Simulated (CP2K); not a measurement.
## Near-edge X-ray absorption of 3-chloropyridine by TDDFT

Wanted: line positions and strengths at the Cl L₂,₃ edge of 3-chloropyridine.

Main program and level: CP2K 2026.2; linear-response TDDFT with core-valence separation, all-electron GAPW.

## (1) Starting point

Bond lengths: Cl1–C2 1.716 Å, C2–C3 1.391 Å, C3–C4 1.394 Å, C4–C5 1.387 Å, C5–N6 1.352 Å, C2–C7 1.387 Å, N6–C7 1.356 Å, C3–H8 1.086 Å, C4–H9 1.085 Å, C5–H10 1.087 Å, C7–H11 1.086 Å. Angles: Cl1–C2–C3 120.6°, Cl1–C2–C7 121.0°, C3–C2–C7 118.4°, C2–C3–C4 119.2°, C2–C3–H8 120.7°, C4–C3–H8 120.1°, C3–C4–C5 118.4°, C3–C4–H9 121.0°, C5–C4–H9 120.6°, C4–C5–N6 123.7°, C4–C5–H10 121.0°, N6–C5–H10 115.2°, C5–N6–C7 116.5°, C2–C7–N6 123.8°.

## (2) Relaxing the start structure

The start structure is a rough guess, built from the bonding pattern.

File run.inp:

```
&GLOBAL
  PROJECT mol
  RUN_TYPE GEO_OPT
  PRINT_LEVEL LOW
  PREFERRED_DIAG_LIBRARY SCALAPACK
&END GLOBAL
&MOTION
  &GEO_OPT
    OPTIMIZER BFGS
    MAX_ITER 60
    MAX_FORCE 6.0E-4
    MAX_DR 6.0E-3
    RMS_DR 3.0E-3
  &END GEO_OPT
&END MOTION
&FORCE_EVAL
  &DFT
    BASIS_SET_FILE_NAME BASIS_MOLOPT_UZH
    POTENTIAL_FILE_NAME POTENTIAL_UZH
    CHARGE 0
    &MGRID
      CUTOFF 320
      REL_CUTOFF 40
    &END MGRID
    &SCF
      EPS_SCF 1.0E-6
      MAX_SCF 60
    &END SCF
    &XC
      &XC_FUNCTIONAL PBE
      &END XC_FUNCTIONAL
    &END XC
  &END DFT
  &SUBSYS
    &CELL
      ABC 13 13 13
      PERIODIC XYZ
    &END CELL
    &TOPOLOGY
      &CENTER_COORDINATES
      &END CENTER_COORDINATES
    &END TOPOLOGY
    &COORD
      Cl    2.926900    0.279300    0.210500
      C     1.234500    0.024200    0.087200
      C     0.356900    1.101900    0.043800
      C    -1.011700    0.859600   -0.056600
      C    -1.446800   -0.456600   -0.109500
      N    -0.618100   -1.523500   -0.069200
      C     0.707800   -1.257200    0.028500
      H     0.728000    2.121600    0.087100
      H    -1.722700    1.677800   -0.092700
      H    -2.504400   -0.694300   -0.187900
      H     1.349600   -2.132700    0.058800
    &END COORD
    &KIND Cl
      BASIS_SET TZV2P-MOLOPT-PBE-GTH-q7
      POTENTIAL GTH-PBE-q7
    &END KIND
    &KIND C
      BASIS_SET TZV2P-MOLOPT-PBE-GTH-q4
      POTENTIAL GTH-PBE-q4
    &END KIND
    &KIND N
      BASIS_SET TZV2P-MOLOPT-PBE-GTH-q5
      POTENTIAL GTH-PBE-q5
    &END KIND
    &KIND H
      BASIS_SET TZV2P-MOLOPT-PBE-GTH-q1
      POTENTIAL GTH-PBE-q1
    &END KIND
  &END SUBSYS
&END FORCE_EVAL
```

The run is started by

```bash
$ OMP_NUM_THREADS=2 cp2k.psmp -i run.inp -o run.out
```

Numbers of over 12 decimals in the logs are rounded to 6 here.

The log of the run:

```text
 [... set-up and first SCF ...]
    20 DIIS/Diag.  0.30E-06    1.6     0.00000045       -55.7260351445 -4.48E-13
  *** SCF run converged in    20 steps ***
  Electronic density on regular grids:        -35.9999999998        0.0000000002
  Core density on regular grids:               35.9999999973       -0.0000000027
  Total charge density on r-space grids:       -0.0000000025
  Total charge density g-space grids:          -0.0000000025
  Overlap energy of the core charge distribution:               2.5729e-06
[...]
Total charge density on r-space grids:       -0.0000000025
  Total charge density g-space grids:          -0.0000000025
  Overlap energy of the core charge distribution:               2.27193e-06
  Self energy of the core charge distribution:               -130.832984
  Core Hamiltonian energy:                                     37.724946
  Hartree energy:                                              52.891848
  Exchange-correlation energy:                                -15.511018
  Total energy:                                               -55.727205
 ENERGY| Total FORCE_EVAL ( QS ) energy [hartree]            -55.727205
```

The job ended after 4.1 min (2 threads of Arm Neoverse V1, shared host; peak memory 1.2 GiB; 6.9 min of CPU time).

The optimisation converged. Bond lengths (Å): Cl1–C2 1.742, C2–C3 1.395, C2–C7 1.400, C3–C4 1.395, C4–C5 1.397, C5–N6 1.345, N6–C7 1.342, C–H 1.089 to 1.092.

## (3) Cl L₂,₃ edge, PBEh(45%), aug-pc-1

One atom of each bonding pattern is excited: Cl1 (bonded to C).

File run.inp:

```
&GLOBAL
  PROJECT mol
  RUN_TYPE ENERGY
  PRINT_LEVEL LOW
  PREFERRED_DIAG_LIBRARY SCALAPACK
&END GLOBAL
&FORCE_EVAL
  &DFT
    BASIS_SET_FILE_NAME EMSL_BASIS_SETS
    POTENTIAL_FILE_NAME POTENTIAL
    AUTO_BASIS RI_XAS MEDIUM
    CHARGE 0
    &MGRID
      CUTOFF 300
      REL_CUTOFF 50
      NGRIDS 5
    &END MGRID
    &QS
      METHOD GAPW
    &END QS
    &POISSON
      PERIODIC NONE
      PSOLVER WAVELET
    &END POISSON
    &SCF
      SCF_GUESS ATOMIC
      EPS_SCF 1.0E-07
      MAX_SCF 60
    &END SCF
    &RELATIVISTIC
      METHOD ZORA
      ZORA_TYPE MP
      TRANSFORMATION ATOM
    &END RELATIVISTIC
    &XC
      &XC_FUNCTIONAL
        &HYB_GGA_XC_PBEH
          _BETA 0.45
        &END HYB_GGA_XC_PBEH
      &END XC_FUNCTIONAL
      &HF
        FRACTION 0.45
        &MEMORY
          MAX_MEMORY 4800
        &END MEMORY
      &END HF
    &END XC
    &XAS_TDP
      &DONOR_STATES
        DEFINE_EXCITED BY_INDEX
        ATOM_LIST 1
        STATE_TYPES 2p
        N_SEARCH 11
        LOCALIZE
      &END DONOR_STATES
      TAMM_DANCOFF T
      N_EXCITED 16
      EXCITATIONS RCS_SINGLET
      EXCITATIONS RCS_TRIPLET
      SOC
      GRID Cl 150 200
      &KERNEL
        RI_REGION 3
        &XC_FUNCTIONAL
          &HYB_GGA_XC_PBEH
            _BETA 0.45
          &END HYB_GGA_XC_PBEH
        &END XC_FUNCTIONAL
        &EXACT_EXCHANGE
          FRACTION 0.45
        &END EXACT_EXCHANGE
      &END KERNEL
    &END XAS_TDP
    &LOCALIZE
    &END LOCALIZE
  &END DFT
  &SUBSYS
    &CELL
      ABC 14 14 14
      PERIODIC NONE
    &END CELL
    &TOPOLOGY
      &CENTER_COORDINATES
      &END CENTER_COORDINATES
    &END TOPOLOGY
    &COORD
      Cl    2.938295    0.276050    0.221040
      C     1.218707    0.030599    0.089341
      C     0.349711    1.120834    0.047179
      C    -1.016717    0.857742   -0.056650
      C    -1.446801   -0.470061   -0.113854
      N    -0.610019   -1.521755   -0.075136
      C     0.703916   -1.269554    0.024637
      H     0.733256    2.138634    0.094979
      H    -1.737663    1.674159   -0.091930
      H    -2.509757   -0.707753   -0.194212
      H     1.377072   -2.128893    0.054605
    &END COORD
    &KIND Cl
      BASIS_SET aug-pc-1
      POTENTIAL ALL
    &END KIND
    &KIND C
      BASIS_SET aug-pc-1
      POTENTIAL ALL
    &END KIND
    &KIND N
      BASIS_SET aug-pc-1
      POTENTIAL ALL
    &END KIND
    &KIND H
      BASIS_SET aug-pc-1
      POTENTIAL ALL
    &END KIND
  &END SUBSYS
&END FORCE_EVAL
```

The log of the run:

```text
[banner, memory and clock lines left out]
 [... set-up lines ...]
 [... banner ...]
 TOTAL NUMBERS AND MAXIMUM NUMBERS
  Total number of            - Atomic kinds:                                   4
                             - Atoms:                                         11
                             - Shell sets:                                    76
                             - Shells:                                        85
                             - Primitive Cartesian functions:                141
                             - Cartesian basis functions:                    215
                             - Spherical basis functions:                    201
  Maximum angular momentum of the orbital basis functions:                     2
 SCF PARAMETERS         Density guess:                                    ATOMIC
                        max_scf:                                              60
                        max_scf_history:                                       0
                        max_diis:                                              4
                        eps_scf:                                        1.00E-07
                        eps_scf_history:                                0.00E+00
                        eps_diis:                                       1.00E-01
                        eps_eigval:                                     1.00E-05
                        level_shift [a.u.]:                             0.000000
                        Mixing method:                           DIRECT_P_MIXING
                        No outer SCF
 Extrapolation method: initial_guess
 Number of electrons:                                                         58
 Number of occupied orbitals:                                                 29
 Number of molecular orbitals:                                                29
 Number of orbital functions:                                                201
 Number of independent orbital functions:                                    201
 SCF WAVEFUNCTION OPTIMIZATION
  Step     Update method      Time    Convergence         Total energy    Change
     1 P_Mix/Diag. 0.40E+00   20.9     1.97205579      -711.7141741931 -7.12E+02
     2 P_Mix/Diag. 0.40E+00    4.2     1.28711245      -710.6354978862  1.08E+00
     3 P_Mix/Diag. 0.40E+00    4.3     0.72366688      -710.1380149253  4.97E-01
     4 P_Mix/Diag. 0.40E+00    4.3     0.39089120      -709.8957789262  2.42E-01
     5 P_Mix/Diag. 0.40E+00    4.2     0.22039937      -709.7713230963  1.24E-01
     6 P_Mix/Diag. 0.40E+00    4.3     0.12897623      -709.7044080246  6.69E-02
     7 P_Mix/Diag. 0.40E+00    4.3     0.07429225      -709.6671509666  3.73E-02
     8 DIIS/Diag.  0.17E-02    4.4     0.05206427      -709.6458802591  2.13E-02
     9 DIIS/Diag.  0.16E-03    4.3     0.00015879      -709.6156285555  3.03E-02
    10 DIIS/Diag.  0.15E-03    4.3     0.00070501      -709.6156286168 -6.12E-08
    11 DIIS/Diag.  0.12E-03    4.3     0.00037511      -709.6156286923 -7.55E-08
    12 DIIS/Diag.  0.14E-04    4.3     0.00003102      -709.6156287105 -1.82E-08
    13 DIIS/Diag.  0.75E-05    4.2     0.00001151      -709.6156287108 -3.58E-10
    14 DIIS/Diag.  0.27E-05    4.2     0.00000726      -709.6156287109 -5.22E-11
    15 DIIS/Diag.  0.30E-06    4.3     0.00000052      -709.6156287109 -1.00E-11
    16 DIIS/Diag.  0.20E-06    4.3     0.00000032      -709.6156287109 -5.68E-13
    17 DIIS/Diag.  0.16E-06    4.3     0.00000015      -709.6156287109  3.41E-13
    18 DIIS/Diag.  0.54E-07    4.2     0.00000004      -709.6156287109 -9.09E-13
  *** SCF run converged in    18 steps ***
  Electronic density on regular grids:        -40.4799265129       17.5200734871
  Core density on regular grids:               58.0000000000       -0.0000000000
  Hard and soft densities (Lebedev):         -342.5755323570     -325.0554588845
  Total Rho_soft + Rho1_hard - Rho1_soft      -57.9999999854
  Total charge density (r-space):               0.0000000146
  Total Rho_soft + Rho0_soft (g-space):        -0.0000006507
  Overlap energy of the core charge distribution:               8.97955e-06
  Self energy of the core charge distribution:               -397.847632
  Core Hamiltonian energy:                                   -309.983426
  Hartree energy:                                             131.322014
  Exchange-correlation energy:                                -11.445234
  Hartree-Fock Exchange energy:                               -27.642446
  GAPW| Exc from hard and soft atomic rho1:                   -24.256691
  GAPW| local Eh = 1 center integrals:                        -69.762222
  Total energy:                                              -709.615629
  !===========================================================================!
  !                              XAS TDP                                      !
  !    Starting TDDFPT driven X-rays absorption spectroscopy calculations     !
  !===========================================================================!
  # Create and initialize the XAS_TDP environment
 LOCALIZE| The spread relative to a set of orbitals is computed
 LOCALIZE| Orbitals to be localized: Those with index between          1 and       11
 LOCALIZE| Spread defined by the Berry phase operator
 LOCALIZE| Optimal unitary transformation generated by Jacobi algorithm
  XAS_TDP| Reference calculation: Restricted Closed-Shell Kohn-Sham
  XAS_TDP| Tamm-Dancoff Approximation (TDA): On
  XAS_TDP| Transition Dipole Representation: VELOCITY
  XAS_TDP| EPS_PGF_XAS: 1.0E-05 (= EPS_PGF_ORB)
  XAS_TDP| EPS_FILTER: 1.0E-10
  XAS_TDP| Radial Grid(s) Info: Kind,  na,  nr
                                  Cl, 150, 200
  XAS_TDP| RI Region's Radius:  3.00 Ang
  XAS_TDP| XC Kernel Functional(s) used for the kernel:
 [... set-up lines ...]
  XAS_TDP| Exact Exchange Kernel: Yes
  EXACT_EXCHANGE| Scale: 0.450
  EXACT_EXCHANGE| Potential : Coulomb
  EXACT_EXCHANGE| EPS_SCREENING: 1.0E-08
  XAS_TDP| Overlap matrix occupation:  1.00
  # Localizing core orbitals for better identification
    Spread Functional     sum_in -w_i ln(|z_in|^2)    sum_in w_i(1-|z_in|^2)
                          sum_in w_i(1-|z_in|^2)/n
    Initial Spread (Berry) :                 1.4498711119        1.4472588062
                                             0.1315689824
    Localization by iterative Jacobi rotation
    Localization  for spin   1 converged in   5940 iterations
    Spread Functional     sum_in -w_i ln(|z_in|^2)    sum_in w_i(1-|z_in|^2)
                          sum_in w_i(1-|z_in|^2)/n
    Total Spread (Berry) :                   1.2492240669        1.2476482758
                                             0.1134225705
  # Diagonalize localized MOs wrt the KS matrix in the subspace of each excited
    atom for better donor state identification.
  # Assign the relevant subset of the   11  lowest energy MOs to excited atoms
                    Associated    Associated        Distance to   MO spread (Ang^2)
  Spin  MO index    atom index     atom kind    MO center (Ang)   -w_i ln(|z_ij|^2)
     1         1             1            Cl          1.594E-06           3.131E-03
     1         8             1            Cl          1.593E-03           6.536E-02
     1         9             1            Cl          1.496E-03           5.755E-02
     1        10             1            Cl          1.879E-05           5.746E-02
     1        11             1            Cl          2.201E-05           5.745E-02
  # Integrating the xc kernel on the atomic grids ...
      Excited atom, natoms in RI_REGION:
                 1                    6
  # Computing the RI 3-center Coulomb integrals ...
  # Computing the RI 3-center Exchange integrals for batch    1(/   1) of 1 atoms of kind: Cl
  # Start of calculations for donor state of type 2p for atom   1 of kind Cl
    The following localized MO(s) have been associated with the donor state(s)
    based on the overlap with the components of a minimal STO basis:
                                             Spin   MO index     overlap(sum)
                                                1          9          1.20234
                                                1         10          1.16633
                                                1         11          1.10060
    The next best overlap for spin 1 is 0.00748 for MO with index    8
    Mulliken population analysis retricted to the associated MO(s) yields:
                                                  Spin  MO index     charge
                                                     1         9      1.001
                                                     1        10      1.001
                                                     1        11      1.001
    Calculations done:
    First singlet XAS excitation energy (eV):                200.008547
    First triplet XAS excitation energy (eV):                199.764932
    First SOC XAS excitation energy (eV):                    199.243594
  !===========================================================================!
  !     End of TDDFPT driven X-rays absorption spectroscopy calculations      !
  !===========================================================================!
 ENERGY| Total FORCE_EVAL ( QS ) energy [hartree]           -709.615629
```

Wall time 1.7 min (2 threads); peak memory 2.3 GiB.

201 basis functions. The leading line of an atom is its first one with 35 % of the strongest within 2.5 eV of its lowest line over the strength cut. The first lines with a strength over 0.0003, states within 0.01 eV together:

```csv
atom,energy (eV),states,"strength, one atom"
Cl1 (bonded to C),199.40,2,0.0073
,200.79,2,0.0003
,200.91,2,0.0049
,201.80,2,0.0010
,201.93,2,0.0006
,201.96,1,0.0015
,203.45,2,0.0007
```

Broadened with Gaussians of full width 0.5 eV, alike atoms added (oscillator strength per eV; rows of zeros left out):

```csv
E (eV),sum
199.00,0.002
199.25,0.011
199.50,0.012
199.75,0.004
200.50,0.002
200.75,0.008
201.00,0.010
201.25,0.003
201.50,0.001
201.75,0.004
202.00,0.005
202.25,0.002
202.50,0.001
202.75,0.001
203.00,0.001
203.25,0.003
203.50,0.005
203.75,0.003
204.00,0.002
204.25,0.004
204.50,0.004
204.75,0.003
205.00,0.001
205.25,0.001
205.50,0.001
205.75,0.002
206.00,0.002
206.25,0.001
```

## (4) GW2X correction, Cl L₂,₃ edge

Changed: GW2X switched on. The orbitals of the earlier run with this functional and basis are copied in, so most of the SCF is skipped.

run.inp, as its differences from that of step 3:

```diff
@@ -25,3 +25,3 @@
     &SCF
-      SCF_GUESS ATOMIC
+      SCF_GUESS RESTART
       EPS_SCF 1.0E-07
@@ -72,2 +72,4 @@
       &END KERNEL
+      &GW2X
+      &END GW2X
     &END XAS_TDP
```

The log of the run:

```text
 [... SCF ...]
 Total energy:                                              -709.615629
 [...]
  # Start of calculations for donor state of type 2p for atom   1 of kind Cl
    The following localized MO(s) have been associated with the donor state(s)
    based on the overlap with the components of a minimal STO basis:
                                             Spin   MO index     overlap(sum)
                                                1          9          1.20234
                                                1         10          1.16633
                                                1         11          1.10060
    The next best overlap for spin 1 is 0.00748 for MO with index    8
    Mulliken population analysis retricted to the associated MO(s) yields:
                                                  Spin  MO index     charge
                                                     1         9      1.001
                                                     1        10      1.001
                                                     1        11      1.001
    - GW2X correction for donor MO with spin  1 and MO index    9:
                             iteration                convergence (eV)
                                     1                        9.928204
                                     2                        1.114453
                                     3                        0.006432
      Final GW2X shift for this donor MO (eV):   3.531151
    - GW2X correction for donor MO with spin  1 and MO index   10:
                             iteration                convergence (eV)
                                     1                        9.977551
[...]
Final GW2X shift for this donor MO (eV):   3.618810
    - GW2X correction for donor MO with spin  1 and MO index   11:
                             iteration                convergence (eV)
[...]
2                        1.130085
                                     3                        0.006621
      Final GW2X shift for this donor MO (eV):   3.615385
    Calculations done:
    First singlet XAS excitation energy (eV):                203.623933
    First triplet XAS excitation energy (eV):                203.312097
    First SOC XAS excitation energy (eV):                    202.811380
    Ionization potentials for XPS (GW2X + SOC):              208.763930
                                                             207.333966
                                                             207.184271
  !===========================================================================!
  !     End of TDDFPT driven X-rays absorption spectroscopy calculations      !
  !===========================================================================!
 ENERGY| Total FORCE_EVAL ( QS ) energy [hartree]           -707.698915
```

Run time: 34 s. Hardware: 2 threads; peak memory 2.5 GiB.

The closing ENERGY line (-707.699 Ha) differs from the SCF total energy (-709.616 Ha); it is printed after the GW2X step and isn't used here.

The lowest line over the strength cut lies at 203.00 eV, against 199.40 eV (PBEh(45%), aug-pc-1).

Core ionisation energies at this level: Cl1 207.18/207.33/208.76 eV; the 2p½ level lies 1.50 eV above the 2p3/2 pair.

(Continued in part 2 of 2.)

[Banner, clock and machine lines of the logs are left out without a mark of their own.]

[Logs are printed without paths, hosts, clocks, repeated set-up lines and the standing remarks that a program may print on its own settings, such as how far it seeks lower states.]

[Hosts, paths, dates, database ids (printed as entryN), source tags and the programs' standing remarks are cut or masked in the printed files.]
